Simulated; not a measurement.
# Simulated STM of Ir(100)-(3x1)-S, hollow site, part 2 of 3

Wanted: filled- and empty-state images of Ir(100)-(3x1)-S, hollow site.

Plane-wave DFT, LDA, built-in PAW (the session's first sound run).

So far. Step 2 (Relaxation): The work function of the upper face is 5.38 eV.

**3. Band densities for the images**

This step: plane-wave DFT, LDA, built-in PAW; Tersoff-Hamann images.

In the Tersoff-Hamann model the current follows the density of the states between the Fermi level and the bias, at the tip's place. That density is a faint tail, so the mesh is dense, empty bands are added and converged tightly, and narrow windows give the spectrum.

Input file input.yaml:

```yaml
crystal:
  lattice:
    - [8.1458701193, 0.0, 0.0]
    - [0.0, 2.7152900398, 0.0]
    - [0.0, 0.0, 24.3747024494]
  atoms:
    - { symbol: Ir, position: [0.1666666667, 0.5, 0.3487222056] }
    - { symbol: Ir, position: [0.5000000017, 0.5, 0.3487222056] }
    - { symbol: Ir, position: [0.8333333317, 0.5, 0.3487222056] }
    - { symbol: Ir, position: [1.7e-09, 0.0, 0.427492398] }
    - { symbol: Ir, position: [0.3333333317, 0.0, 0.427492398] }
    - { symbol: Ir, position: [0.6666666667, 0.0, 0.427492398] }
    - { symbol: Ir, position: [0.1666666667, 0.5, 0.5035648843] }
    - { symbol: Ir, position: [0.5001279825, 0.5, 0.50510386] }
    - { symbol: Ir, position: [0.8332053508, 0.5, 0.50510386] }
    - { symbol: Ir, position: [-0.0050550419, 0.0, 0.5835757126] }
    - { symbol: Ir, position: [0.3383883752, 0.0, 0.5835757126] }
    - { symbol: Ir, position: [0.6666666667, 0.0, 0.5788996176] }
    - { symbol: S, position: [0.1666666667, 0.5, 0.6382819884] }
kpoints:
  mp_grid: { grid: [8, 22, 1] }
hamiltonian:
  xc: lda
scf:
  occupations: { method: fermi_dirac, width: 0.05 }
  convergence: { dr2_threshold: 1.0e-09 }
  n_extra_bands: 26
efield:
  axis: 3
  dipole_correction: true
  ramp_position: 0.97
  ramp_width: 0.06
output:
  band_densities:
    - { e_range: [-0.05, 0] }
    - { e_range: [-0.4, 0] }
    - { e_range: [-1.2, 0] }
    - { e_range: [0, 0.05] }
    - { e_range: [0, 0.4] }
    - { e_range: [0, 1.2] }
    - { e_range: [-2.0, -1.8] }
    - { e_range: [-1.8, -1.6] }
    - { e_range: [-1.6, -1.4] }
    - { e_range: [-1.4, -1.2] }
    - { e_range: [-1.2, -1.0] }
    - { e_range: [-1.0, -0.8] }
    - { e_range: [-0.8, -0.6] }
    - { e_range: [-0.6, -0.4] }
    - { e_range: [-0.4, -0.2] }
    - { e_range: [-0.2, 0.0] }
    - { e_range: [0.0, 0.2] }
    - { e_range: [0.2, 0.4] }
    - { e_range: [0.4, 0.6] }
    - { e_range: [0.6, 0.8] }
    - { e_range: [0.8, 1.0] }
    - { e_range: [1.0, 1.2] }
    - { e_range: [1.2, 1.4] }
    - { e_range: [1.4, 1.6] }
    - { e_range: [1.6, 1.8] }
    - { e_range: [1.8, 2.0] }
  band_residual_tolerance: 0.0001
  dos: { projected: true, e_range: [-5, 4] }
  write_potential: true
  write_density: true
  volumetric_format: npy
```

Command:

```
$ dft run input.yaml --threads 4 --pin off --max-ram 6144MiB --backend cpu --events-out ev --progress --plain --runs-dir out
```

Numbers of over 12 decimals in the logs are rounded to 6 here.

The program printed:

```text
[...]
Crystal: 13 atoms, lattice volume = 539.129 Å³
Basis set: ecut = 420 eV, 10635 PW (Γ)
Bands: 131, of which v1, the nominal top of the filled ones, is band 105 counted from 1 (104 counted from 0)
Symmetry: 4 space group operations
[...]
k-points: 60 of 176
[...]
SCF iter   1: F=—  HF=-140822.699276 eV  |F-HF|=—  |Δ(HF+E_count)|=         —  Δρ=8.49e-3  dr2=2.23e0  ethr=1.77e-3  p=0.085 e·Å  D=2.84e-2 V/Å  ΔV_dip=-0.69 eV  dr2_dipole=2.40e-2  V_vac-E_F(+/−)=4.83/5.52 eV  ⟨swp⟩=8.1  Hψ=34815  notcnv=0  defer=314
[...]
SCF iter  11: F=-140822.582506 eV  HF=-140822.582506 eV  |F-HF|=3.49e-10  |Δ(HF+E_count)|=   7.77e-9  Δρ=2.52e-7  dr2=5.18e-10  ethr=1.00e-12  p=0.063 e·Å  D=2.10e-2 V/Å  ΔV_dip=-0.51 eV  dr2_dipole=3.36e-12  V_vac-E_F(+/−)=5.38/5.89 eV  ⟨swp⟩=22.1  Hψ=33435  notcnv=0
SCF 1 converged in 11 iterations: F = -140822.582506 eV  dr2 = 5.18e-10
[...]
NSCF: frozen V_eff on 14 k-points
efield: sawtooth ramp at fractional position 0.9700 (kept from the solve that this one continues, or follows in the run), width 0.0600; the density the first Hamiltonian is built on has a dipole p = 0.063 e·Å; the dipole correction subtracts the counter field D = 2.10e-2 V/Å, which shifts the + side's vacuum level by -0.51 eV against the − side's; the planar-averaged density in the ramp window peaks in size at 1.2e-6 e/Å³
[...]
SCF converged after 11 iterations
Free energy (F): -140822.582506 eV
[...]
Internal energy: -140822.454736 eV  (E = F + TS)
E sigma→0 (E₀):  -140822.518621 eV
Entropy (-TS):   -0.127770 eV (-9.828 meV/atom)
Fermi energy:    4.554132 eV
Dipole field:    D = 0.021024 V/Å  (p = 0.062640 e·Å, saw-weighted, corrected)
Work function:   Φ+ = 5.3802 eV   Φ− = 5.8927 eV
[...]
--- Band table (eV; the first three rows and the last of 60) ---
  k-point 0: bands = [... 101 lower, 4.0835, 4.1329, 4.1396, 4.3792, 4.4418, 4.4660, 4.6508, 4.7032, ... 22 higher]
  k-point 1: bands = [... 101 lower, 4.0054, 4.1800, 4.2036, 4.3438, 4.4208, 4.5781, 4.6018, 4.7989, ... 22 higher]
  k-point 2: bands = [... 101 lower, 3.9244, 4.0665, 4.1066, 4.2941, 4.4732, 4.5217, 4.5568, 4.6538, ... 22 higher]
  k-point 59: bands = [... 101 lower, 5.1897, 5.2092, 5.2128, 5.4439, 5.6120, 5.8269, 5.9842, 6.0300, ... 22 higher]
--- Band densities, each state counted as filled ---
  window                                       electrons  max residual (eV)  cut levels
  e_range: [-0.05, 0]                           0.727273             3.7e-6           0
  e_range: [-0.4, 0]                            6.693182             3.7e-6           0
  e_range: [-1.2, 0]                           18.931818             3.7e-6           0
  e_range: [0, 0.05]                            0.931818             8.5e-6           0
  e_range: [0, 0.4]                             4.965909             5.0e-5           0
  e_range: [0, 1.2]                            17.511364             5.0e-5           0
  e_range: [-2, -1.8]                           3.375000             2.2e-6           0
  e_range: [-1.8, -1.6]                         2.840909             2.3e-6           0
  e_range: [-1.6, -1.4]                         2.818182             2.4e-6           0
  e_range: [-1.4, -1.2]                         2.647727             2.2e-6           0
  e_range: [-1.2, -1]                           3.068182             2.4e-6           0
  e_range: [-1, -0.8]                           3.443182             2.5e-6           0
  e_range: [-0.8, -0.6]                         2.863636             2.5e-6           0
  e_range: [-0.6, -0.4]                         2.863636             2.4e-6           0
  e_range: [-0.4, -0.2]                         3.352273             2.6e-6           0
  e_range: [-0.2, 0]                            3.340909             3.7e-6           0
  e_range: [0, 0.2]                             2.772727             4.1e-5           0
  e_range: [0.2, 0.4]                           2.193182             5.0e-5           0
  e_range: [0.4, 0.6]                           2.818182             4.1e-5           0
  e_range: [0.6, 0.8]                           3.784091             3.3e-5           0
  e_range: [0.8, 1]                             3.136364             2.1e-5           0
  e_range: [1, 1.2]                             2.806818             2.5e-5           0
  e_range: [1.2, 1.4]                           1.977273             2.5e-5           0
  e_range: [1.4, 1.6]                           1.295455             1.9e-5           0
  e_range: [1.6, 1.8]                           1.306818             2.2e-5           0
  e_range: [1.8, 2]                             0.761364             2.6e-5           0
```

The job ended after 2.4 min (4 threads of Intel Xeon Platinum 8488C (Sapphire Rapids), shared host; peak memory 4.6 GiB; 9.2 min of CPU time).

This step gave:

- energy at zero smearing: -140822.5186 eV
- work function, upper face: 5.380 eV
- work function, lower face: 5.893 eV
- dipole along the normal: 0.06264 e·Å
- decay constant at -0.05 V: 1.402 Å⁻¹
- decay constant at -0.4 V: 1.339 Å⁻¹
- decay constant at -1.2 V: 1.376 Å⁻¹
- decay constant at +0.05 V: 1.373 Å⁻¹
- decay constant at +0.4 V: 1.307 Å⁻¹
- decay constant at +1.2 V: 1.258 Å⁻¹
- step between the vacuum levels: -0.5125 eV

Tip height over the top atom over a1 and a2. Constant current at the density 2.500e-07 e/Å^3, sample bias +0.05 V.

Values in Å, 12 rows by 16 columns, each cell a mean:
```
3.61 3.75 3.82 3.81 3.73 3.58 3.39 3.22 3.14 3.15 3.17 3.16 3.14 3.15 3.23 3.41
3.61 3.75 3.82 3.82 3.73 3.58 3.38 3.20 3.13 3.14 3.16 3.16 3.14 3.14 3.22 3.40
3.61 3.75 3.83 3.82 3.74 3.58 3.37 3.19 3.11 3.13 3.15 3.15 3.13 3.12 3.21 3.39
3.60 3.76 3.83 3.82 3.74 3.57 3.36 3.17 3.10 3.12 3.15 3.14 3.11 3.10 3.18 3.38
3.60 3.76 3.83 3.82 3.74 3.57 3.35 3.15 3.08 3.11 3.14 3.14 3.10 3.09 3.17 3.38
3.60 3.76 3.83 3.82 3.74 3.57 3.35 3.14 3.07 3.10 3.14 3.13 3.10 3.08 3.16 3.37
3.60 3.76 3.83 3.82 3.74 3.57 3.35 3.15 3.08 3.11 3.14 3.14 3.10 3.08 3.17 3.37
3.60 3.76 3.83 3.82 3.74 3.57 3.36 3.16 3.09 3.11 3.14 3.14 3.11 3.09 3.18 3.38
3.60 3.75 3.83 3.82 3.74 3.58 3.37 3.18 3.11 3.12 3.15 3.15 3.12 3.11 3.20 3.39
3.61 3.75 3.82 3.82 3.73 3.58 3.38 3.20 3.12 3.14 3.16 3.16 3.13 3.13 3.22 3.40
3.61 3.75 3.82 3.82 3.73 3.58 3.38 3.21 3.14 3.14 3.16 3.16 3.14 3.14 3.23 3.40
3.61 3.75 3.82 3.81 3.73 3.58 3.39 3.22 3.14 3.15 3.17 3.16 3.14 3.15 3.23 3.41
```
Columns: a1 from 0 to 0.967; rows upwards: a2 from 0 to 0.95.

Tip height over the top atom over a1 and a2. Constant current at the density 2.103e-06 e/Å^3, sample bias +0.4 V.

Values in Å, 12 rows by 16 columns, each cell a mean:
```
3.58 3.72 3.79 3.79 3.71 3.56 3.38 3.25 3.23 3.27 3.30 3.29 3.26 3.23 3.26 3.40
3.58 3.72 3.79 3.79 3.70 3.56 3.37 3.24 3.22 3.26 3.29 3.29 3.26 3.22 3.25 3.39
3.58 3.72 3.79 3.78 3.70 3.55 3.37 3.23 3.21 3.25 3.29 3.28 3.25 3.21 3.24 3.38
3.57 3.72 3.79 3.78 3.70 3.55 3.36 3.22 3.20 3.25 3.28 3.28 3.24 3.20 3.23 3.37
3.57 3.71 3.79 3.78 3.70 3.54 3.35 3.21 3.19 3.24 3.27 3.27 3.23 3.19 3.22 3.37
3.57 3.71 3.79 3.78 3.70 3.54 3.34 3.20 3.19 3.24 3.27 3.27 3.23 3.19 3.21 3.36
3.57 3.71 3.79 3.78 3.70 3.54 3.35 3.21 3.19 3.24 3.27 3.27 3.23 3.19 3.22 3.36
3.57 3.72 3.79 3.78 3.70 3.54 3.35 3.21 3.20 3.24 3.28 3.27 3.24 3.20 3.22 3.37
3.57 3.72 3.79 3.78 3.70 3.55 3.36 3.23 3.21 3.25 3.28 3.28 3.24 3.21 3.24 3.38
3.58 3.72 3.79 3.79 3.70 3.55 3.37 3.24 3.22 3.26 3.29 3.29 3.25 3.22 3.25 3.39
3.58 3.72 3.79 3.79 3.71 3.56 3.38 3.25 3.23 3.27 3.29 3.29 3.26 3.23 3.26 3.40
3.59 3.72 3.79 3.79 3.71 3.56 3.38 3.25 3.23 3.27 3.30 3.29 3.26 3.23 3.26 3.40
```
Columns: a1 from 0 to 0.967; rows upwards: a2 from 0 to 0.95.

Tip height over the top atom over a1 and a2. Constant current at the density 1.198e-07 e/Å^3, sample bias -0.05 V.

Values in Å, 12 rows by 16 columns, each cell a mean:
```
3.56 3.71 3.79 3.78 3.69 3.53 3.36 3.25 3.25 3.28 3.30 3.30 3.27 3.24 3.26 3.37
3.56 3.71 3.79 3.79 3.70 3.53 3.35 3.24 3.23 3.27 3.29 3.29 3.26 3.23 3.25 3.36
3.56 3.72 3.80 3.79 3.70 3.53 3.34 3.22 3.22 3.26 3.28 3.28 3.25 3.21 3.23 3.35
3.56 3.72 3.80 3.79 3.70 3.53 3.32 3.19 3.19 3.24 3.27 3.27 3.23 3.19 3.20 3.34
3.55 3.72 3.80 3.79 3.70 3.52 3.31 3.17 3.18 3.23 3.26 3.26 3.22 3.17 3.18 3.33
3.55 3.72 3.80 3.80 3.70 3.52 3.30 3.16 3.17 3.22 3.26 3.25 3.21 3.16 3.17 3.32
3.55 3.72 3.80 3.80 3.70 3.52 3.30 3.17 3.17 3.22 3.26 3.25 3.22 3.17 3.18 3.33
3.56 3.72 3.80 3.79 3.70 3.53 3.32 3.18 3.19 3.23 3.27 3.26 3.23 3.18 3.19 3.33
3.56 3.72 3.80 3.79 3.70 3.53 3.33 3.21 3.21 3.25 3.28 3.27 3.24 3.20 3.22 3.35
3.56 3.72 3.79 3.79 3.70 3.53 3.34 3.23 3.23 3.26 3.29 3.29 3.26 3.23 3.24 3.36
3.56 3.71 3.79 3.79 3.69 3.53 3.35 3.25 3.24 3.27 3.30 3.29 3.27 3.24 3.26 3.37
3.56 3.71 3.79 3.78 3.69 3.53 3.36 3.26 3.25 3.28 3.30 3.30 3.27 3.25 3.26 3.37
```
Columns: a1 from 0 to 0.967; rows upwards: a2 from 0 to 0.95.

Tip height over the top atom over a1 and a2. Constant current at the density 6.482e-06 e/Å^3, sample bias -1.2 V.

Ten even steps from '_' (3.09 Å) to '@' (3.86 Å):
```
++**%%%%@@@@@@%%%%**++--::..____..................____..::--
++**%%@@@@@@@@@@%%**++--::..____..................____..::--
++**%%@@@@@@@@@@%%**++--::________..............________::--
++**%%@@@@@@@@@@%%**++--::________..............________::--
++##%%@@@@@@@@@@%%##++--..________..............________..--
++##%%@@@@@@@@@@%%##++--..________..............________..--
++##%%@@@@@@@@@@%%##++--..________..............________..--
++##%%@@@@@@@@@@%%##++--..__________..........__________..--
++##%%@@@@@@@@@@%%##++--..__________..........__________..--
++##%%@@@@@@@@@@%%##++--..__________..........__________..--
++##%%@@@@@@@@@@%%##++--..__________..........__________..--
++##%%@@@@@@@@@@%%##++--..__________..........__________..--
++##%%@@@@@@@@@@%%##++--..________..............________..--
++##%%@@@@@@@@@@%%##++--..________..............________..--
++##%%@@@@@@@@@@%%##++--..________..............________..--
++**%%@@@@@@@@@@%%**++--::________..............________::--
++**%%@@@@@@@@@@%%**++--::________..............________::--
++**%%@@@@@@@@@@%%**++--::..____..................____..::--
++**%%%%@@@@@@%%%%**++--::..____..................____..::--
++**%%%%@@@@@@%%%%**++--::..____..................____..::--
```
Columns: a1 from 0 to 0.967; rows upwards: a2 from 0 to 0.95.

Density over a1 and a2. Constant height 3.5 Å over the top atom, sample bias -0.05 V.

Values in units of 1e-7 e/Å³, 12 rows by 16 columns, each cell a mean:
```
1.4 2.2 2.8 2.8 2.1 1.3 0.8 0.6 0.6 0.6 0.7 0.7 0.6 0.6 0.6 0.9
1.4 2.2 2.8 2.8 2.1 1.3 0.8 0.6 0.6 0.6 0.7 0.7 0.6 0.6 0.6 0.8
1.4 2.3 2.9 2.8 2.1 1.3 0.8 0.6 0.6 0.6 0.7 0.6 0.6 0.6 0.6 0.8
1.4 2.3 2.9 2.9 2.2 1.3 0.8 0.5 0.5 0.6 0.6 0.6 0.6 0.5 0.5 0.8
1.4 2.3 3.0 2.9 2.2 1.3 0.7 0.5 0.5 0.6 0.6 0.6 0.6 0.5 0.5 0.8
1.4 2.3 3.0 2.9 2.2 1.3 0.7 0.5 0.5 0.6 0.6 0.6 0.6 0.5 0.5 0.8
1.4 2.3 3.0 2.9 2.2 1.3 0.7 0.5 0.5 0.6 0.6 0.6 0.6 0.5 0.5 0.8
1.4 2.3 2.9 2.9 2.2 1.3 0.7 0.5 0.5 0.6 0.6 0.6 0.6 0.5 0.5 0.8
1.4 2.3 2.9 2.8 2.1 1.3 0.8 0.6 0.5 0.6 0.6 0.6 0.6 0.5 0.6 0.8
1.4 2.2 2.9 2.8 2.1 1.3 0.8 0.6 0.6 0.6 0.7 0.7 0.6 0.6 0.6 0.8
1.4 2.2 2.8 2.8 2.1 1.3 0.8 0.6 0.6 0.6 0.7 0.7 0.6 0.6 0.6 0.8
1.4 2.2 2.8 2.7 2.1 1.3 0.8 0.6 0.6 0.6 0.7 0.7 0.6 0.6 0.6 0.9
```
Columns: a1 from 0 to 0.967; rows upwards: a2 from 0 to 0.95.

The local density of states 4 A over the top atom by energy, zero at the Fermi level; values in e/(Å³ eV):

| energy (eV) | mean over the cell | over S (atom 13) | over Ir (atom 10) |
| --- | --- | --- | --- |
| -1.90 | 1.1e-6 | 3.2e-6 | 1.4e-6 |
| -1.70 | 5.4e-7 | 1.3e-6 | 6.4e-7 |
| -1.50 | 4.6e-7 | 1.2e-6 | 5.1e-7 |
| -1.30 | 7.6e-7 | 2.4e-6 | 8.0e-7 |
| -1.10 | 1.2e-6 | 3.4e-6 | 1.3e-6 |
| -0.90 | 1.2e-6 | 3.3e-6 | 1.2e-6 |
| -0.70 | 1.0e-6 | 2.8e-6 | 1.1e-6 |
| -0.50 | 1.5e-6 | 4.1e-6 | 1.7e-6 |
| -0.30 | 1.7e-6 | 4.3e-6 | 1.9e-6 |
| -0.10 | 1.5e-6 | 3.4e-6 | 1.6e-6 |
| -0.03 | 5.8e-7 | 1.4e-6 | 6.3e-7 |
| 0.03 | 1.3e-6 | 3.2e-6 | 1.5e-6 |
| 0.10 | 1.3e-6 | 3.0e-6 | 1.5e-6 |
| 0.30 | 1.5e-6 | 3.0e-6 | 1.7e-6 |
| 0.50 | 2.6e-6 | 6.1e-6 | 3.2e-6 |
| 0.70 | 3.5e-6 | 8.6e-6 | 4.3e-6 |
| 0.90 | 1.6e-6 | 3.1e-6 | 2.0e-6 |
| 1.10 | 2.7e-6 | 4.4e-6 | 3.3e-6 |
| 1.30 | 4.8e-6 | 9.3e-6 | 6.4e-6 |
| 1.50 | 4.7e-6 | 1.1e-5 | 6.1e-6 |
| 1.70 | 9.9e-6 | 2.1e-5 | 1.3e-5 |
| 1.90 | 1.0e-5 | 2.4e-5 | 1.4e-5 |

States from -1.2 to 0 eV. Planar mean of the window's density against height over the top atom:

| height over the top atom (Å) | planar mean of the window's density (e/Å³) |
| --- | --- |
| 1.50 | 0.00163 |
| 1.75 | 8.3e-4 |
| 2.00 | 4.2e-4 |
| 2.25 | 2.1e-4 |
| 2.50 | 1.0e-4 |
| 2.75 | 5.2e-5 |
| 3.00 | 2.6e-5 |
| 3.25 | 1.3e-5 |
| 3.50 | 6.5e-6 |
| 3.75 | 3.2e-6 |
| 4.00 | 1.6e-6 |
| 4.25 | 8.2e-7 |
| 4.50 | 4.1e-7 |
| 4.75 | 2.1e-7 |
| 5.00 | 1.1e-7 |
| 5.25 | 5.4e-8 |
| 5.50 | 2.7e-8 |
| 5.75 | 1.4e-8 |
| 6.00 | 7.2e-9 |
| 6.25 | 3.7e-9 |
| 6.50 | 1.9e-9 |
| 6.75 | 9.9e-10 |
| 7.00 | 5.1e-10 |

Projected DOS per atom over height of the atomic layer and energy from the Fermi level. Layers: Ir3 Ir3 Ir3 Ir3 S from below.

Values in states/eV, 22 rows by 5 columns, each cell a mean:
```
0.14 0.18 0.18 0.22 0.17
0.16 0.22 0.20 0.23 0.20
0.18 0.24 0.20 0.28 0.51
0.21 0.27 0.22 0.27 0.38
0.30 0.27 0.26 0.35 0.54
0.37 0.29 0.31 0.49 0.52
0.71 0.78 0.85 0.81 0.55
1.31 1.42 1.32 0.97 0.35
1.31 1.27 1.21 0.91 0.32
1.38 1.01 0.94 1.01 0.25
1.84 0.99 0.94 1.29 0.25
1.87 0.91 0.92 1.23 0.28
1.63 0.88 0.95 1.34 0.29
1.41 0.94 0.78 1.38 0.19
2.01 1.00 1.01 1.55 0.43
1.83 0.80 0.79 1.38 0.47
1.06 0.60 0.65 1.04 0.50
1.43 1.23 1.19 1.53 0.51
1.53 1.90 1.92 1.27 0.35
0.88 1.09 1.21 1.16 0.51
0.99 1.12 1.10 0.97 0.51
1.11 1.15 1.15 1.10 0.71
```
Columns: height of the atomic layer (Å) from 8.5 to 15.6 (not evenly spaced); rows upwards: energy from the Fermi level (eV) from -4.97 to 3.92.

Band density in the ca plane at fractional y = 0.500, with atoms of Ir and S within 0.2 Å of it.

Values in units of 1e-2 Å⁻³, 12 rows by 16 columns, each cell a mean:
```
0.2 0.7 0.2 0.1 0.1 0.3 0.1 0.1 0.0 0.0 0.0 0.0 0.0 0.0 0.0 0.0
0.6 2.1 1.7 0.0 0.4 1.4 0.8 0.0 0.0 0.0 0.0 0.0 0.0 0.0 0.0 0.0
0.4 1.5 1.4 0.0 0.3 1.0 0.7 0.1 0.1 0.0 0.0 0.0 0.0 0.0 0.0 0.0
0.1 0.3 0.2 0.1 0.1 0.1 0.1 0.2 0.2 0.0 0.0 0.0 0.0 0.0 0.0 0.0
0.2 0.5 0.4 0.1 0.1 0.3 0.2 0.2 0.1 0.0 0.0 0.0 0.0 0.0 0.0 0.0
0.5 1.9 1.9 0.0 0.4 1.3 0.9 0.1 0.0 0.0 0.0 0.0 0.0 0.0 0.0 0.0
0.5 1.8 1.2 0.0 0.3 1.1 0.6 0.0 0.0 0.0 0.0 0.0 0.0 0.0 0.0 0.0
0.2 0.4 0.1 0.2 0.1 0.1 0.1 0.1 0.1 0.0 0.0 0.0 0.0 0.0 0.0 0.0
0.2 0.6 0.3 0.1 0.1 0.3 0.1 0.0 0.1 0.1 0.0 0.0 0.0 0.0 0.0 0.0
0.4 1.8 1.5 0.0 0.2 1.0 0.4 0.0 0.1 0.1 0.0 0.0 0.0 0.0 0.0 0.0
0.4 1.6 1.2 0.0 0.2 0.8 0.3 0.0 0.1 0.1 0.0 0.0 0.0 0.0 0.0 0.0
0.2 0.4 0.2 0.2 0.1 0.1 0.0 0.1 0.1 0.0 0.0 0.0 0.0 0.0 0.0 0.0
```
Columns run along c (16.0 Å, from fractional 0.28 to 0.94 of the cell), rows up along a (8.1 Å). Atoms in or near the plane, at fractional coordinates: Ir at (0.35, 0.17), Ir at (0.35, 0.50), Ir at (0.35, 0.83), Ir at (0.50, 0.17), Ir at (0.51, 0.50), Ir at (0.51, 0.83), S at (0.64, 0.17).

(Continued in part 3 of 3.)

[Logs are printed without paths, hosts, clocks, repeated set-up lines and the standing remarks that a program may print on its own settings, such as how far it seeks lower states.]

[Hosts, paths, dates, database ids (printed as entryN), source tags and the programs' standing remarks are cut or masked in the printed files.]
